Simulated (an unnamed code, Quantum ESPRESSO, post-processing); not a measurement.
# honeycomb BAs, 1 layer: capacitance across a vacuum gap, part 3 of 5

How does the Fermi level of honeycomb BAs, 1 layer move as charge is added against a counter-electrode?

Quantum ESPRESSO 7.5; plane-wave DFT, PBE, GBRV ultrasoft pseudopotentials; geometry by the unnamed code with PAW datasets.

So far. Step 3 (Ground state: charge -0.0299 e): Gauss's law asks for a slope of 180.95 q/A = -0.545 eV/Å in the gap; the run gives -0.544. Step 4 (Ground state: charge -0.0149 e): The electrode's potential over the Fermi level goes from 0.973 to 2.563 eV, the far face's from 4.009 to 4.082 eV.

## Step 5: Self-consistent run

Contents of q2.in:

```
&control
  prefix = 'q2'
  outdir = './out'
  pseudo_dir = './pseudo'
  calculation = 'scf'
  tprnfor = .true.
/
&system
  ibrav = 0
  nat = 2
  ntyp = 2
  ecutwfc = 40
  ecutrho = 200
  occupations = 'smearing'
  smearing = 'fd'
  degauss = 0.004
  assume_isolated = 'esm'
  esm_bc = 'bc3'
  tot_charge = 0.0
/
&electrons
  conv_thr = 1e-08
  mixing_beta = 0.4
  electron_maxstep = 120
  mixing_mode = 'local-TF'
  startingpot = 'file'
/
ATOMIC_SPECIES
  As  74.9216  as_pbe_v1.uspp.F.UPF
  B   10.8100  b_pbe_v1.4.uspp.F.UPF
CELL_PARAMETERS angstrom
  3.38418254300209 -0.00000000000000 0.00000000000000
  -1.69209127150104 2.93078805328363 0.00000000000000
  0.00000000000000 0.00000000000000 16.00000000000000
ATOMIC_POSITIONS crystal
  As  0.666666666667 0.333333333333 0.062499848836
  B   0.333333333333 0.666666666667 0.062500151164
K_POINTS automatic
  30 30 1 0 0 0
```

The run is started by

```console
$ cp -r out/q1.save out/q2.save
$ OMP_NUM_THREADS=1 mpirun -n 4 pw.x -nk 4 -in q2.in > q2.out
```

Log:

```text
[banner, memory and clock lines left out]
Program PWSCF v.7.5 starts
[...]
Message from routine setup:
[...]
number of electrons       =         8.00
     number of Kohn-Sham states=            8
     kinetic-energy cutoff     =      40.0000  Ry
     charge density cutoff     =     200.0000  Ry
[...]
number of k points=    91  Fermi-Dirac smearing, width (Ry)=  0.0040
[...]
Dense  grid:    51131 G-vectors     FFT dimensions: (  30,  30, 144)
[...]
The initial density is read from file :
[...]
negative rho (up, down):  1.689E-04 0.000E+00
     Starting wfcs are    8 randomized atomic wfcs
[...]
negative rho (up, down):  3.015E-04 0.000E+00
[...]
estimated scf accuracy    <       0.00076941 Ry
[...]
negative rho (up, down):  2.659E-04 0.000E+00
[...]
estimated scf accuracy    <       0.00054009 Ry
[...]
negative rho (up, down):  1.662E-04 0.000E+00
[...]
estimated scf accuracy    <       0.00031625 Ry
[...]
negative rho (up, down):  9.610E-05 0.000E+00
[...]
estimated scf accuracy    <       0.00002083 Ry
[...]
negative rho (up, down):  6.123E-05 0.000E+00
[...]
estimated scf accuracy    <       0.00002436 Ry
[...]
negative rho (up, down):  4.311E-05 0.000E+00
[...]
estimated scf accuracy    <       0.00001250 Ry
[...]
negative rho (up, down):  6.283E-05 0.000E+00
[...]
estimated scf accuracy    <       0.00000322 Ry
[...]
negative rho (up, down):  1.061E-04 0.000E+00
[...]
estimated scf accuracy    <       0.00000054 Ry
[...]
negative rho (up, down):  1.514E-04 0.000E+00
[...]
estimated scf accuracy    <       0.00000503 Ry
[...]
negative rho (up, down):  1.528E-04 0.000E+00
[...]
estimated scf accuracy    <       0.00000099 Ry
[...]
negative rho (up, down):  1.640E-04 0.000E+00
[...]
estimated scf accuracy    <       0.00000003 Ry
[...]
negative rho (up, down):  1.692E-04 0.000E+00
[...]
estimated scf accuracy    <       0.00000010 Ry
[...]
negative rho (up, down):  1.694E-04 0.000E+00
[...]
estimated scf accuracy    <       0.00000005 Ry
[...]
negative rho (up, down):  1.730E-04 0.000E+00
[...]
the Fermi energy is    -4.5242 ev
!    total energy              =     -46.61005972 Ry
     estimated scf accuracy    <          1.6E-09 Ry
     smearing contrib. (-TS)   =      -0.00000058 Ry
     internal energy E=F+TS    =     -46.61005914 Ry
[...]
one-electron contribution =    -566.98904859 Ry
     hartree contribution      =     284.12647284 Ry
     xc contribution           =     -34.47825120 Ry
     ewald contribution        =     270.73076781 Ry
     convergence has been achieved in  14 iterations
     negative rho (up, down):  1.730E-04 0.000E+00
[...]
Total force =     0.000081     Total SCF correction =     0.000025
[...]
```

This step gave:

- Fermi energy: -4.524 eV
- vacuum line at the lower end of the cell, over the Fermi level: 4.524 eV
- slope of the potential above: 2.12e-4 eV/Å
- vacuum line at the upper end of the cell, over the Fermi level: 4.524 eV

The run needed 14 iterations to bring the estimated error under 1e-08 Ry.

The electrode's potential over the Fermi level goes from 2.563 to 4.524 eV, the far face's from 4.082 to 4.524 eV. The neutral sheet has a gap, in which the smearing places the Fermi level.

## Step 6: Self-consistent run: charge 0.0149 e

q3.in, as its differences from the input of step 5:

```diff
@@ -1,3 +1,3 @@
 &control
-  prefix = 'q2'
+  prefix = 'q3'
   outdir = './out'
@@ -18,3 +18,3 @@
   esm_bc = 'bc3'
-  tot_charge = 0.0
+  tot_charge = 0.0149
 /
```

The run is started by

```console
$ cp -r out/q2.save out/q3.save
$ OMP_NUM_THREADS=1 mpirun -n 4 pw.x -nk 4 -in q3.in > q3.out
```

Log:

```text
[banner, memory and clock lines left out]
Program PWSCF v.7.5 starts
[...]
Message from routine setup:
[...]
number of electrons       =         7.99
     number of Kohn-Sham states=            8
     kinetic-energy cutoff     =      40.0000  Ry
     charge density cutoff     =     200.0000  Ry
[...]
number of k points=    91  Fermi-Dirac smearing, width (Ry)=  0.0040
[...]
Dense  grid:    51131 G-vectors     FFT dimensions: (  30,  30, 144)
[...]
The initial density is read from file :
[...]
negative rho (up, down):  1.727E-04 0.000E+00
     Starting wfcs are    8 randomized atomic wfcs
[...]
negative rho (up, down):  3.027E-04 0.000E+00
[...]
estimated scf accuracy    <       0.00072501 Ry
[...]
negative rho (up, down):  2.679E-04 0.000E+00
[...]
estimated scf accuracy    <       0.00053222 Ry
[...]
negative rho (up, down):  1.626E-04 0.000E+00
[...]
estimated scf accuracy    <       0.00033000 Ry
[...]
negative rho (up, down):  8.120E-05 0.000E+00
[...]
estimated scf accuracy    <       0.00002167 Ry
[...]
negative rho (up, down):  6.419E-05 0.000E+00
[...]
estimated scf accuracy    <       0.00001752 Ry
[...]
negative rho (up, down):  4.252E-05 0.000E+00
[...]
estimated scf accuracy    <       0.00000798 Ry
[...]
negative rho (up, down):  5.389E-05 0.000E+00
[...]
estimated scf accuracy    <       0.00000360 Ry
[...]
negative rho (up, down):  1.311E-04 0.000E+00
[...]
estimated scf accuracy    <       0.00000091 Ry
[...]
negative rho (up, down):  1.405E-04 0.000E+00
[...]
estimated scf accuracy    <       0.00000321 Ry
[...]
negative rho (up, down):  1.657E-04 0.000E+00
[...]
estimated scf accuracy    <       0.00000065 Ry
[...]
negative rho (up, down):  1.704E-04 0.000E+00
[...]
estimated scf accuracy    <       0.00000017 Ry
[...]
negative rho (up, down):  1.673E-04 0.000E+00
[...]
estimated scf accuracy    <       0.00000001 Ry
[...]
negative rho (up, down):  1.742E-04 0.000E+00
[...]
estimated scf accuracy    <       0.00000003 Ry
[...]
negative rho (up, down):  1.766E-04 0.000E+00
[...]
the Fermi energy is    -6.4966 ev
!    total energy              =     -46.60385952 Ry
     estimated scf accuracy    <          1.2E-09 Ry
     smearing contrib. (-TS)   =      -0.00010020 Ry
     internal energy E=F+TS    =     -46.60375932 Ry
[...]
one-electron contribution =    -566.09609029 Ry
     hartree contribution      =     283.23146652 Ry
     xc contribution           =     -34.46990336 Ry
     ewald contribution        =     270.73076781 Ry
     convergence has been achieved in  14 iterations
     negative rho (up, down):  1.766E-04 0.000E+00
[...]
Total force =     0.000382     Total SCF correction =     0.000064
[...]
```

Numbers from this step:

```
Fermi energy                                                   : -6.497 eV
vacuum line at the lower end of the cell, over the Fermi level : 4.968 eV
slope of the potential above                                   : 0.2712 eV/Å
vacuum line at the upper end of the cell, over the Fermi level : 6.496 eV
```

The electrode's potential over the Fermi level goes from 4.524 to 6.496 eV, the far face's from 4.524 to 4.968 eV. The neutral sheet has a gap, in which the smearing places the Fermi level.

## Step 7: Ground state: charge 0.0299 e

q4.in, as its differences from the input of step 6:

```diff
@@ -1,3 +1,3 @@
 &control
-  prefix = 'q3'
+  prefix = 'q4'
   outdir = './out'
@@ -18,3 +18,3 @@
   esm_bc = 'bc3'
-  tot_charge = 0.0149
+  tot_charge = 0.0299
 /
```

The run is started by

```console
$ cp -r out/q3.save out/q4.save
$ OMP_NUM_THREADS=1 mpirun -n 4 pw.x -nk 4 -in q4.in > q4.out
```

Log:

```text
[banner, memory and clock lines left out]
Program PWSCF v.7.5 starts
[...]
Message from routine setup:
[...]
number of electrons       =         7.97
     number of Kohn-Sham states=            8
     kinetic-energy cutoff     =      40.0000  Ry
     charge density cutoff     =     200.0000  Ry
[...]
number of k points=    91  Fermi-Dirac smearing, width (Ry)=  0.0040
[...]
Dense  grid:    51131 G-vectors     FFT dimensions: (  30,  30, 144)
[...]
The initial density is read from file :
[...]
negative rho (up, down):  1.763E-04 0.000E+00
     Starting wfcs are    8 randomized atomic wfcs
[...]
negative rho (up, down):  3.011E-04 0.000E+00
[...]
estimated scf accuracy    <       0.00067888 Ry
[...]
negative rho (up, down):  2.689E-04 0.000E+00
[...]
estimated scf accuracy    <       0.00052110 Ry
[...]
negative rho (up, down):  1.518E-04 0.000E+00
[...]
estimated scf accuracy    <       0.00033803 Ry
[...]
negative rho (up, down):  9.058E-05 0.000E+00
[...]
estimated scf accuracy    <       0.00002300 Ry
[...]
negative rho (up, down):  6.876E-05 0.000E+00
[...]
estimated scf accuracy    <       0.00002865 Ry
[...]
negative rho (up, down):  4.481E-05 0.000E+00
[...]
estimated scf accuracy    <       0.00000743 Ry
[...]
negative rho (up, down):  7.259E-05 0.000E+00
[...]
estimated scf accuracy    <       0.00000676 Ry
[...]
negative rho (up, down):  1.052E-04 0.000E+00
[...]
estimated scf accuracy    <       0.00000098 Ry
[...]
negative rho (up, down):  1.458E-04 0.000E+00
[...]
estimated scf accuracy    <       0.00000314 Ry
[...]
negative rho (up, down):  1.568E-04 0.000E+00
[...]
estimated scf accuracy    <       0.00000177 Ry
[...]
negative rho (up, down):  1.765E-04 0.000E+00
[...]
estimated scf accuracy    <       0.00000034 Ry
[...]
negative rho (up, down):  1.706E-04 0.000E+00
[...]
estimated scf accuracy    <       0.00000009 Ry
[...]
negative rho (up, down):  1.698E-04 0.000E+00
[...]
estimated scf accuracy    <       0.00000003 Ry
[...]
negative rho (up, down):  1.721E-04 0.000E+00
[...]
estimated scf accuracy    <       0.00000025 Ry
[...]
negative rho (up, down):  1.768E-04 0.000E+00
[...]
estimated scf accuracy    <       0.00000001 Ry
[...]
negative rho (up, down):  1.799E-04 0.000E+00
[...]
the Fermi energy is    -8.1144 ev
!    total energy              =     -46.59580510 Ry
     estimated scf accuracy    <          2.7E-09 Ry
     smearing contrib. (-TS)   =      -0.00012721 Ry
     internal energy E=F+TS    =     -46.59567789 Ry
[...]
one-electron contribution =    -565.19233952 Ry
     hartree contribution      =     282.32728604 Ry
     xc contribution           =     -34.46139222 Ry
     ewald contribution        =     270.73076781 Ry
     convergence has been achieved in  16 iterations
     negative rho (up, down):  1.799E-04 0.000E+00
[...]
Total force =     0.000877     Total SCF correction =     0.000031
[...]
```

Read from the output:

| Item | Value |
| --- | --- |
| Fermi energy | -8.114 eV |
| vacuum line at the lower end of the cell, over the Fermi level | 5.038 eV |
| slope of the potential above | 0.5440 eV/Å |
| vacuum line at the upper end of the cell, over the Fermi level | 8.113 eV |

The electrode's potential over the Fermi level goes from 6.496 to 8.113 eV, the far face's from 4.968 to 5.038 eV.

## Step 8: SCF with pw.x: charge 0.0597 e

q5.in, as its differences from the input of step 7:

```diff
@@ -1,3 +1,3 @@
 &control
-  prefix = 'q4'
+  prefix = 'q5'
   outdir = './out'
@@ -18,3 +18,3 @@
   esm_bc = 'bc3'
-  tot_charge = 0.0299
+  tot_charge = 0.0597
 /
```

The run is started by

```console
$ cp -r out/q4.save out/q5.save
$ OMP_NUM_THREADS=1 mpirun -n 4 pw.x -nk 4 -in q5.in > q5.out
```

Log:

```text
[banner, memory and clock lines left out]
Program PWSCF v.7.5 starts
[...]
Message from routine setup:
[...]
number of electrons       =         7.94
     number of Kohn-Sham states=            8
     kinetic-energy cutoff     =      40.0000  Ry
     charge density cutoff     =     200.0000  Ry
[...]
number of k points=    91  Fermi-Dirac smearing, width (Ry)=  0.0040
[...]
Dense  grid:    51131 G-vectors     FFT dimensions: (  30,  30, 144)
[...]
The initial density is read from file :
[...]
negative rho (up, down):  1.793E-04 0.000E+00
     Starting wfcs are    8 randomized atomic wfcs
[...]
negative rho (up, down):  2.675E-04 0.000E+00
[...]
estimated scf accuracy    <       0.00238520 Ry
[...]
negative rho (up, down):  3.405E-04 0.000E+00
[...]
estimated scf accuracy    <       0.00191997 Ry
[...]
negative rho (up, down):  3.946E-04 0.000E+00
[...]
estimated scf accuracy    <       0.00059158 Ry
[...]
negative rho (up, down):  1.824E-04 0.000E+00
[...]
estimated scf accuracy    <       0.00008853 Ry
[...]
negative rho (up, down):  9.701E-05 0.000E+00
[...]
estimated scf accuracy    <       0.00003353 Ry
[...]
negative rho (up, down):  1.354E-05 0.000E+00
[...]
estimated scf accuracy    <       0.00002688 Ry
[...]
negative rho (up, down):  1.314E-05 0.000E+00
[...]
estimated scf accuracy    <       0.00001643 Ry
[...]
negative rho (up, down):  4.816E-05 0.000E+00
[...]
estimated scf accuracy    <       0.00000464 Ry
[...]
negative rho (up, down):  1.526E-04 0.000E+00
[...]
estimated scf accuracy    <       0.00000977 Ry
[...]
negative rho (up, down):  1.842E-04 0.000E+00
[...]
estimated scf accuracy    <       0.00000988 Ry
[...]
negative rho (up, down):  1.748E-04 0.000E+00
[...]
estimated scf accuracy    <       0.00000037 Ry
[...]
negative rho (up, down):  1.697E-04 0.000E+00
[...]
estimated scf accuracy    <       0.00000020 Ry
[...]
negative rho (up, down):  1.821E-04 0.000E+00
[...]
estimated scf accuracy    <       0.00000016 Ry
[...]
negative rho (up, down):  1.841E-04 0.000E+00
[...]
estimated scf accuracy    <       0.00000006 Ry
[...]
negative rho (up, down):  1.857E-04 0.000E+00
[...]
the Fermi energy is   -11.3085 ev
!    total energy              =     -46.57452611 Ry
     estimated scf accuracy    <          7.8E-09 Ry
     smearing contrib. (-TS)   =      -0.00018887 Ry
     internal energy E=F+TS    =     -46.57433723 Ry
[...]
one-electron contribution =    -563.38377734 Ry
     hartree contribution      =     280.52290207 Ry
     xc contribution           =     -34.44422977 Ry
     ewald contribution        =     270.73076781 Ry
     convergence has been achieved in  15 iterations
     negative rho (up, down):  1.857E-04 0.000E+00
[...]
Total force =     0.002130     Total SCF correction =     0.000250
[...]
```

This step gave:

```
Fermi energy                                                   : -11.31 eV
vacuum line at the lower end of the cell, over the Fermi level : 5.134 eV
slope of the potential above                                   : 1.086 eV/Å
vacuum line at the upper end of the cell, over the Fermi level : 11.31 eV
```

The electrode's potential over the Fermi level goes from 8.113 to 11.306 eV, the far face's from 5.038 to 5.134 eV.

Gauss's law asks for a slope of 180.95 q/A = 1.089 eV/Å in the gap; the run gives 1.086.

Each curve counts from the Fermi level of its own run.

The runs together. The potential energy by z:

```
z (Å)  potential at -0.0299 e (eV)  potential at -0.0149 e (eV)  potential at 0 e (eV)  potential at 0.0149 e (eV)  potential at 0.0299 e (eV)  potential at 0.0597 e (eV)
   -8                         4.01                         4.08                   4.52                        4.97                        5.04                        5.13
   -7                         4.01                         4.08                   4.52                        4.97                        5.04                        5.13
   -6                         4.01                         4.08                   4.52                        4.97                        5.04                        5.13
   -5                         4.01                         4.08                   4.53                        4.97                        5.04                        5.13
   -4                         4.01                         4.08                   4.52                        4.97                        5.04                        5.13
   -3                         4.01                         4.08                   4.52                        4.97                        5.04                        5.13
   -2                         4.00                         4.07                   4.51                        4.96                        5.03                        5.12
   -1                         3.80                         3.87                   4.31                        4.76                        4.82                        4.92
    0                        0.200                        0.265                  0.699                        1.14                        1.20                        1.28
    1                         20.2                         20.3                   20.7                        21.2                        21.3                        21.4
    2                        0.146                        0.236                  0.699                        1.17                        1.26                        1.42
    3                         3.44                         3.69                   4.31                        4.95                        5.21                        5.72
    4                         3.14                         3.64                   4.51                        5.40                        5.93                        6.95
    5                         2.61                         3.38                   4.52                        5.68                        6.48                        8.04
    6                         2.06                         3.11                   4.52                        5.95                        7.02                        9.13
    7                         1.52                         2.83                   4.52                        6.23                        7.57                        10.2
```

## Step 9: Potential against charge, and the capacitance

Table of electrode's potential less the Fermi level by charge of the slab:

```
charge of the slab (1e13 e/cm²)  electrode's potential less the Fermi level (eV)
                          -3.01                                            0.973
                          -1.50                                             2.56
                           0.00                                             4.52
                           1.50                                             6.50
                           3.01                                             8.11
                           6.02                                             11.3
```

Slopes between neighbouring charges; a slope that includes zero charge spans the gap. Differential capacitance against charge of the slab:

```
charge of the slab (1e13 e/cm²)  differential capacitance (μF/cm²)
                          -2.26                               1.52
                          -0.75                               1.23
                           0.75                               1.22
                           2.26                               1.50
                           4.52                               1.51
```

(Part 3 of 5 ends here.)

[Logs are printed without paths, hosts, clocks, repeated set-up lines and the standing remarks that a program may print on its own settings, such as how far it seeks lower states.]

[Hosts, paths, dates, database ids (printed as entryN), source tags and the programs' standing remarks are cut or masked in the printed files.]

[Maps of the electrostatic potential energy from the unnamed code leave out the sawtooth potential of an applied field or a dipole correction, so their vacuum need not be flat; planar profiles and work functions include it.]
